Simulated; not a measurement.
# SnH2C (chair-type functionalised monolayer): band gap by G0W0 on PBE, part 2 of 2

Aim: the quasiparticle gap of SnH2C (chair-type functionalised monolayer), starting from PBE.

PBE, then G0W0 on it, plane waves, PAW. Known limits of the many-body steps: not at the basis limit; coarse mesh for a sheet; no spin-orbit coupling.

So far. Step 3 (The PBE band structure): The gap is direct, at Γ.

### 4. The quasiparticle correction

G0W0 replaces the xc potential by the self-energy, built once from these orbitals. Only a window of levels is corrected, while the sums run over the empty bands that the input names. This step takes PAW set soft_1 files.

This step: G0W0 on PBE, plane waves, PAW; PAW set soft_1.

input.yaml

```yaml
crystal:
  lattice:
    - [3.6052135561, 0.0, 0.0]
    - [-1.8026067781, 3.1222065257, 0.0]
    - [0.0, 0.0, 30.2]
  atoms:
    - { symbol: C, position: [0.3333333333, 0.6666666667, 0.5214790811] }
    - { symbol: Sn, position: [0.6666666667, 0.3333333333, 0.4994250545] }
    - { symbol: H, position: [0.3333333333, 0.6666666667, 0.5579564169] }
    - { symbol: H, position: [0.6666666667, 0.3333333333, 0.4420435831] }
  periodic: [true, true, false]
kpoints:
  mp_grid: { grid: [6, 6, 1] }
hamiltonian:
  xc: pbe
  pseudopotentials: { kind: paw, paw: { folder: soft_1 } }
scf:
  occupations: { method: fixed }
  convergence: { dr2_threshold: 1.0e-10 }
gw:
  n_empty_bands: 659
  ecut_chi: 90.0
  qp_bands: [v2, c2]
  qp_kpoints: band_edges
  screening: { model: contour_deformation }
```

Command:

```sh
> dft run input.yaml --threads 4 --pin off --max-ram 17510MiB --backend cpu --events-out ev --progress --plain --runs-dir out
```

Numbers of over 12 decimals in the logs are rounded to 6 here.

What it wrote:

```text
[...]
Crystal: 4 atoms, lattice volume = 339.938 Å³
Basis set: ecut = 420 eV, 6557 PW (Γ)
Bands: 14, of which v1, the nominal top of the filled ones, is band 10 counted from 1 (9 counted from 0)
Symmetry: 6 space group operations
[...]
k-points: 7 of 36 (time reversal used)
[...]
SCF iter   1: F=—  HF=-6308.274673 eV  |F-HF|=—  |Δ(HF+E_count)|=         —  Δρ=4.23e-2  dr2=9.15e0  ethr=3.10e-3  ⟨swp⟩=6.7  Hψ=600  notcnv=0  defer=11
[...]
SCF iter  12: F=-6305.628096 eV  HF=-6305.628096 eV  |F-HF|=1.64e-11  |Δ(HF+E_count)|=  2.91e-11  Δρ=3.04e-8  dr2=8.12e-12  ethr=1.00e-12  ⟨swp⟩=3.0  Hψ=210  notcnv=0
SCF 1 converged in 12 iterations: F = -6305.628096 eV  dr2 = 8.12e-12
[...]
G₀W₀ screening: q 1/7
[... further progress lines ...]
SCF converged after 12 iterations
Free energy (F): -6305.628096 eV
[...]
Internal energy: -6305.628096 eV  (E = F + TS)
E sigma→0 (E₀):  -6305.628096 eV
Fermi energy:    -4.908691 eV
[...]
--- Band table (eV; the first three rows and the last of 7) ---
  k-point 0: bands = [... 6 lower, -11.6384, -7.2255, -4.9087, -4.9087, -2.7496, -1.0759 (-1.0777°), -0.3094, -0.0972]
  k-point 1: bands = [... 6 lower, -11.4990, -7.2448, -6.5981, -5.3749, -1.6450 (-1.6450°), -0.6229 (-0.6245°), 0.0511, 0.1823]
  k-point 2: bands = [... 6 lower, -11.4218, -8.6963, -7.1566, -6.1307, -1.4752, 0.0188 (0.0188°), 0.3726, 1.2735]
  k-point 6: bands = [... 6 lower, -11.6434, -8.8273, -8.5147, -7.1683, -0.0971, 0.8182, 1.0334, 1.7838]
  ° read free of the cell's end (the report's vacuum.weakly_bound_levels)
--- G₀W₀: contour deformation, 6 samples at zero and on the imaginary axis and 2 off it, 36 q-points, 659 empty bands' worth ---
  eigenvalues of the whole cell's RPA ε∞ on this k-mesh (on a slab, of 1 + 4πα/V) = 1.1124, 1.9344, 1.9344; static W/v taken at q = 0 is 0.678948
  gw.qp_kpoints: band_edges: 4 of 7 stored k-points solved, in 1 pass; an edge of the gap read off the rows below is read off those points alone
    valence top: of the k-points left out ik 4 came nearest to being solved in a further pass, in band 10 (counted from 1, as in the quasiparticle table): it holds the edge there only if its correction is more favourable than any solved in that band by at least 1.518 eV; those differ by 0.168 eV
    conduction bottom: of the k-points left out ik 4 came nearest to being solved in a further pass, in band 12 (counted from 1, as in the quasiparticle table): it holds the edge there only if its correction is more favourable than any solved in that band by at least 2.281 eV; those differ by 0.516 eV
    ik  band        ε_KS         Σx   Σc(E_QP)       V_xc       Z   E_QP_lin       E_QP  E_QP is
     0     9     -4.9087   -17.8277     1.3513   -15.7502  0.7517    -5.6499    -5.6349  root
     0    10     -4.9087   -17.8277     1.3513   -15.7502  0.7517    -5.6499    -5.6349  root
     0    11     -2.7496    -8.2845    -3.0331   -12.1055  0.7895    -1.9448    -1.9618  root
     0    12     -1.0759    -2.0455    -1.5375    -3.9578  0.8745    -0.6979    -0.7012  root
     1     9     -6.5981   -17.0816     1.7890   -14.3683  0.7433    -7.5548    -7.5224  root
     1    10     -5.3749   -17.6206     1.5002   -15.3368  0.7498    -6.1773    -6.1584  root
     1    11     -1.6450    -6.5098    -2.9170   -10.1909  0.7974    -0.8641    -0.8810  root
     1    12     -0.6229    -3.6252    -2.0215    -6.1994  0.8483    -0.0630    -0.0701  root
     2     9     -7.1566   -16.6340     2.3441   -12.9402  0.7453    -8.5883    -8.5063  root
     2    10     -6.1307   -17.3989     1.7744   -14.7598  0.7451    -7.0206    -6.9954  root
     2    11     -1.4752    -7.1852    -3.3321   -11.2756  0.7904    -0.6996    -0.7168  root
     2    12      0.0188    -4.9846    -3.0812    -8.9006  0.8031     0.8751     0.8536  root
     3     9     -7.2339   -16.5062     2.3119   -12.8333  0.7444    -8.6790    -8.5948  root
     3    10     -6.4526   -17.3186     1.8924   -14.5321  0.7429    -7.3743    -7.3466  root
     3    11     -1.6272    -7.6752    -3.3641   -11.7980  0.7861    -0.8513    -0.8685  root
     3    12     -0.1101    -5.8593    -3.4304   -10.1806  0.7908     0.8072     0.7808  root
```

Elapsed: 8.1 min, on 4 threads of Arm Neoverse V1, shared host; peak memory 7.6 GiB.

Numbers from this step:

| Quantity | Value |
| --- | --- |
| bands summed | 669 |
| plane waves in the screening matrix | 665 |
| q-points in the mesh | 36 |
| G0W0 gap on the mesh | 3.673 eV |
| k of the valence top | 0, 0, 0 |
| k of the conduction bottom | 0, 0, 0 |
| starting gap on the mesh | 2.159 eV |
| Z at the valence top | 0.7517 |
| Z at the conduction bottom | 0.7895 |
| least direct G0W0 gap on the computed points | 3.673 eV |

The gap on the mesh goes from 2.16 eV to 3.67 eV, a correction of +1.51 eV. Between the two edge states, bare exchange in place of the xc potential would open the gap by 5.90 eV, and correlation takes back 4.38 eV.

Limits: finite bands, cutoff and mesh; coarse mesh for a sheet; no spin-orbit coupling. v1 is the top filled band, c1 the lowest empty one. The levels before and after the correction (eV, zero at the valence-band top of each column):

```
           conduction bottom  valence top
Kohn-Sham               2.16         0.00
     G0W0               3.67         0.00
```

```
             level  occupation  energy (eV)
Kohn-Sham  Γ v2-v1           2        0.000
Kohn-Sham     Γ c1           0        2.159
Kohn-Sham     Γ c2           0        3.833
     G0W0  Γ v2-v1           2        0.000
     G0W0     Γ c1           0        3.673
     G0W0     Γ c2           0        4.934
```

The parts of the quasiparticle energy at the two band edges (eV; QP = start + Σx + Σc − Vxc):

```
 run               edge  start      Σx     Σc     Vxc     Z     QP
G0W0        valence top  -4.91  -17.83   1.35  -15.75  0.75  -5.63
G0W0  conduction bottom  -2.75   -8.28  -3.03  -12.11  0.79  -1.96
```

### 5. Spin-orbit coupling

The many-body steps leave out spin-orbit coupling, so its effect is taken from a two-component run, with twice the bands.

This step: DFT, PBE with spin-orbit coupling, plane waves, PAW; PAW set soft_1.

input.yaml

```yaml
crystal:
  lattice:
    - [3.6052135561, 0.0, 0.0]
    - [-1.8026067781, 3.1222065257, 0.0]
    - [0.0, 0.0, 30.2]
  atoms:
    - { symbol: C, position: [0.3333333333, 0.6666666667, 0.5214790811] }
    - { symbol: Sn, position: [0.6666666667, 0.3333333333, 0.4994250545] }
    - { symbol: H, position: [0.3333333333, 0.6666666667, 0.5579564169] }
    - { symbol: H, position: [0.6666666667, 0.3333333333, 0.4420435831] }
  periodic: [true, true, false]
kpoints:
  mp_grid: { grid: [9, 9, 1] }
  band_path:
    path:
      - [0, 0, 0]
      - [0.5, 0, 0]
      - [0.3333333333333, 0.3333333333333, 0]
      - [0, 0, 0]
    npoints: 10
hamiltonian:
  xc: pbe
  pseudopotentials: { kind: paw_fr, paw: { folder: soft_1 } }
scf:
  occupations: { method: fixed }
  n_extra_bands: 10
magnetization:
  noncollinear: true
  spin_orbit: true
output:
  eigenvalues: true
  forces: true
  stress: true
```

What it wrote:

```text
[...]
non-collinear run that drives no moment, with spin-orbit: no starting moment large enough to seed its density (crystal.atoms[].spin), no starting occupations that ask for one, no magnetisation constraint and no magnetic field, so the semilocal B_xc is pinned to zero
Crystal: 4 atoms, lattice volume = 339.938 Å³
Basis set: ecut = 420 eV, 6557 PW (Γ), exchange–correlation on 50×50×432 points (8 copies of the dense FFT grid, shifted against one another)
Bands: 30, of which v1, the nominal top of the filled ones, is band 20 counted from 1 (19 counted from 0)
Symmetry: 6 space group operations + 6 with time reversal
[...]
k-points: 12 of 81 (time reversal used)
Projection manifold: j_resolved (fully-relativistic pseudo-atomic orbitals)
[...]
SCF iter   1: F=—  HF=-6310.409367 eV  |F-HF|=—  |Δ(HF+E_count)|=         —  Δρ=4.23e-2  dr2=9.17e0  dr2_m=0.00e0 (ungated)  ethr=3.10e-3  |M|=0.00e0 ∫|m|=0.00e0 μB  |m|>n=0.0e0 m-floor=0.0e0 τ_xc=0.0e0  β_m=0.30  ⟨swp⟩=7.6  Hψ=1975  notcnv=0  defer=72
[...]
SCF iter   9: F=-6307.778466 eV  HF=-6307.778466 eV  |F-HF|=1.16e-8  |Δ(HF+E_count)|=   4.13e-7  Δρ=2.51e-6  dr2=2.18e-8  dr2_m=0.00e0 (ungated)  ethr=5.00e-10  |M|=0.00e0 ∫|m|=0.00e0 μB  |m|>n=0.0e0 m-floor=0.0e0 τ_xc=0.0e0  ⟨swp⟩=34.6  Hψ=4559  notcnv=0
SCF 1 converged in 9 iterations: F = -6307.778466 eV  dr2 = 2.18e-8
[...]
SCF converged after 9 iterations
Magnetization: |M| = 0.0000 μB,  M = (+0.0000, +0.0000, +0.0000) μB
Absolute magnetization: 0.0000 μB (∫|m|)
  site 0: m = (+0.0000, +0.0000, +0.0000) μB, |m| = 0.0000 μB  (R = 0.45 Å)
  site 1: m = (+0.0000, +0.0000, +0.0000) μB, |m| = 0.0000 μB  (R = 0.71 Å)
  site 2: m = (+0.0000, +0.0000, +0.0000) μB, |m| = 0.0000 μB  (R = 0.45 Å)
  site 3: m = (+0.0000, +0.0000, +0.0000) μB, |m| = 0.0000 μB  (R = 0.71 Å)
Free energy (F): -6307.778466 eV
[...]
Internal energy: -6307.778466 eV  (E = F + TS)
E sigma→0 (E₀):  -6307.778466 eV
Fermi energy:    -4.873213 eV
[...]
--- Forces (eV/Å), atoms counted from 1 ---
  atom   1  C      0.00000000     0.00000000    -0.00459622
  atom   2  Sn    -0.00000000    -0.00000000    -0.00461549
  atom   3  H     -0.00000000    -0.00000000     0.00005220
  atom   4  H      0.00000000     0.00000000     0.00925789
  max |Σ_I F_I| component: 9.84e-5 eV/Å
--- 2D stress c σ (N/m, compression-positive) ---
       -0.017947      -0.000000       0.000000
        0.000000      -0.017947       0.000000
        0.000000       0.000000       0.000000
  P = ½ c Tr σ = -0.0179 N/m
--- Band table (eV; the first three rows and the last of 12) ---
  k-point 0: bands = [... 16 lower, -4.9655, -4.9655, -4.8732, -4.8732, -2.7505, -2.7505, -1.0772 (-1.0788°), -1.0772 (-1.0788°), ... 6 higher]
  k-point 1: bands = [... 16 lower, -5.9279, -5.8262, -5.1482, -5.1376, -2.0719 (-2.0719°), -2.0341 (-2.0341°), -0.8562 (-0.8579°), -0.8536 (-0.8554°), ... 6 higher]
  k-point 2: bands = [... 16 lower, -7.0963, -7.0230, -5.6532, -5.6440, -1.4245 (-1.4245°), -1.4083 (-1.4083°), -0.4018 (-0.4024°), -0.3999 (-0.4006°), ... 6 higher]
  k-point 11: bands = [... 16 lower, -8.6313, -8.4248, -7.1717, -7.1630, -0.1241, -0.0702, 0.8112, 0.8192, ... 6 higher]
  ° read free of the cell's end (the report's vacuum.weakly_bound_levels)
```

Run time: 28 s. Hardware: 4 threads; peak memory 1.2 GiB.

Numbers from this step:

```
filled bands                    : 20
gap                             : 2.123 eV
valence top at                  : Γ
conduction bottom at            : Γ
least direct gap                : 2.123 eV
cell height                     : 30.20 Å
thickness between outer atoms   : 3.501 Å
ionisation potential (top face) : 4.176 eV
electron affinity (top face)    : 2.053 eV
```

The gap stands −0.04 eV against PBE.

With spin-orbit coupling the PBE gap goes from 2.159 eV to 2.123 eV, a change of −0.036 eV, read at the same corners and edge points and on the mesh. Added to the G0W0 gap, 3.673 eV, it gives 3.637 eV.

### 6. Results

```
PBE gap                    : 2.16 eV, direct
G0W0 gap on the mesh       : 3.67 eV, from k = Γ to k = Γ
with the spin-orbit change : 3.64 eV
GW settings                : 6×6×1 mesh, 659 empty bands, screening to 90 eV, PAW set soft_1 files
known limits               : not at the basis limit; coarse mesh for a sheet
```

**Reading.** G0W0 changes the gap by +1.51 eV, from 2.16 eV to 3.67 eV on the mesh: the valence edge shifts by −0.73 eV and the conduction edge by +0.79 eV on the run's own scale; in a sheet such absolute shifts are far from their band limit. Z is 0.75 and 0.79 at the edges, as usual for well-defined quasiparticles. The GW step took 8.1 min, about 118 times the 4.1 s of the PBE step. The run is at finite bands, cutoff and mesh; with a second rung (316 bands and 54 eV gave 3.52 eV, 669 bands and 90 eV 3.67 eV), a line in one over the bands estimates the limit at 3.81 eV on this mesh. The mesh in the plane is coarse for a sheet; gap and any exciton binding can still move on denser ones.

[Paths, hosts, dates, memory and timing lines, banners, echoed tables and standing remarks are left out of the program output.]

[Logs are printed without paths, hosts, clocks, repeated set-up lines and the standing remarks that a program may print on its own settings, such as how far it seeks lower states.]

[Runs of the session that timed out or met a known fault of the program may be left out.]

[Cells called generated may have been cut or substituted from an entry of the Crystallography Open Database or the Materials Project.]

[Hosts, paths, dates, database ids (printed as entryN), source tags and the programs' standing remarks are cut or masked in the printed files.]
